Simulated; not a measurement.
# Calculated records

```
! title: Simulated STM of Cr monolayer on Al(100), started antiferromagnetic
! method: plane-wave DFT, PBE, built-in PAW; Tersoff-Hamann images (and 3 further levels or steps)
! program: unnamed code
! settings of one run: cutoff 420 eV, 16×16×1 k-mesh, smearing width 0.05 eV, collinear spin, surface Cr monolayer on Al(100), started antiferromagnetic, biases (-0.3, -1, -2, 0.3, 1, 2) V, heights (3, 5) Å, PAW set soft 2, starting moments 0 0 0 0 0 0 0 0 3 -3 μB
! cost: 6 runs, 10 min in all on 4 threads of Arm Neoverse V1, shared host (the runs of this entry)
! notes: The run is spin-polarised, with a total moment of 0.00 μB a cell (absolute 7.82). The program’s warnings: xc potential rough in thin density. The in-plane cell was held at the value typed in, not relaxed.
! work function: 4.34 eV
! filled states, sample bias -0.3 V, setpoint the mean density at 3 Å: corrugation 0.058 Å, highest over Cr
! filled states, sample bias -0.3 V, setpoint the mean density at 5 Å: corrugation 0.0045 Å, too flat to name a site
! filled states, sample bias -1 V, setpoint the mean density at 3 Å: corrugation 0.042 Å, highest over Cr
! filled states, sample bias -1 V, setpoint the mean density at 5 Å: corrugation 0.0011 Å, too flat to name a site
! filled states, sample bias -2 V, setpoint the mean density at 3 Å: corrugation 0.027 Å, highest over Cr
! filled states, sample bias -2 V, setpoint the mean density at 5 Å: corrugation 0.0019 Å, too flat to name a site
! empty states, sample bias +0.3 V, setpoint the mean density at 3 Å: corrugation 0.095 Å, highest over Cr
! empty states, sample bias +0.3 V, setpoint the mean density at 5 Å: corrugation 0.014 Å, highest over Cr
! empty states, sample bias +1 V, setpoint the mean density at 3 Å: corrugation 0.13 Å, highest over Cr
! empty states, sample bias +1 V, setpoint the mean density at 5 Å: corrugation 0.022 Å, highest over Cr
! empty states, sample bias +2 V, setpoint the mean density at 3 Å: corrugation 0.086 Å, highest over Cr
! empty states, sample bias +2 V, setpoint the mean density at 5 Å: corrugation 0.0065 Å, too flat to name a site
CELL_PARAMETERS angstrom
4.05000 0.00000 0.00000
0.00000 4.05000 0.00000
0.00000 0.00000 25.10000
ATOMIC_POSITIONS crystal
Al 0.00000 0.00000 0.33865
Al 0.50000 0.50000 0.33865
Al 0.00000 0.50000 0.41932
Al 0.50000 0.00000 0.41932
Al 0.00000 0.00000 0.50269
Al 0.50000 0.50000 0.50269
Al 0.00000 0.50000 0.58550
Al 0.50000 0.00000 0.58550
Cr 0.00000 0.00000 0.65844
Cr 0.50000 0.50000 0.65844
```

[Logs are printed without paths, hosts, clocks, repeated set-up lines and the standing remarks that a program may print on its own settings, such as how far it seeks lower states.]

[Hosts, paths, dates, database ids (printed as entryN), source tags and the programs' standing remarks are cut or masked in the printed files.]
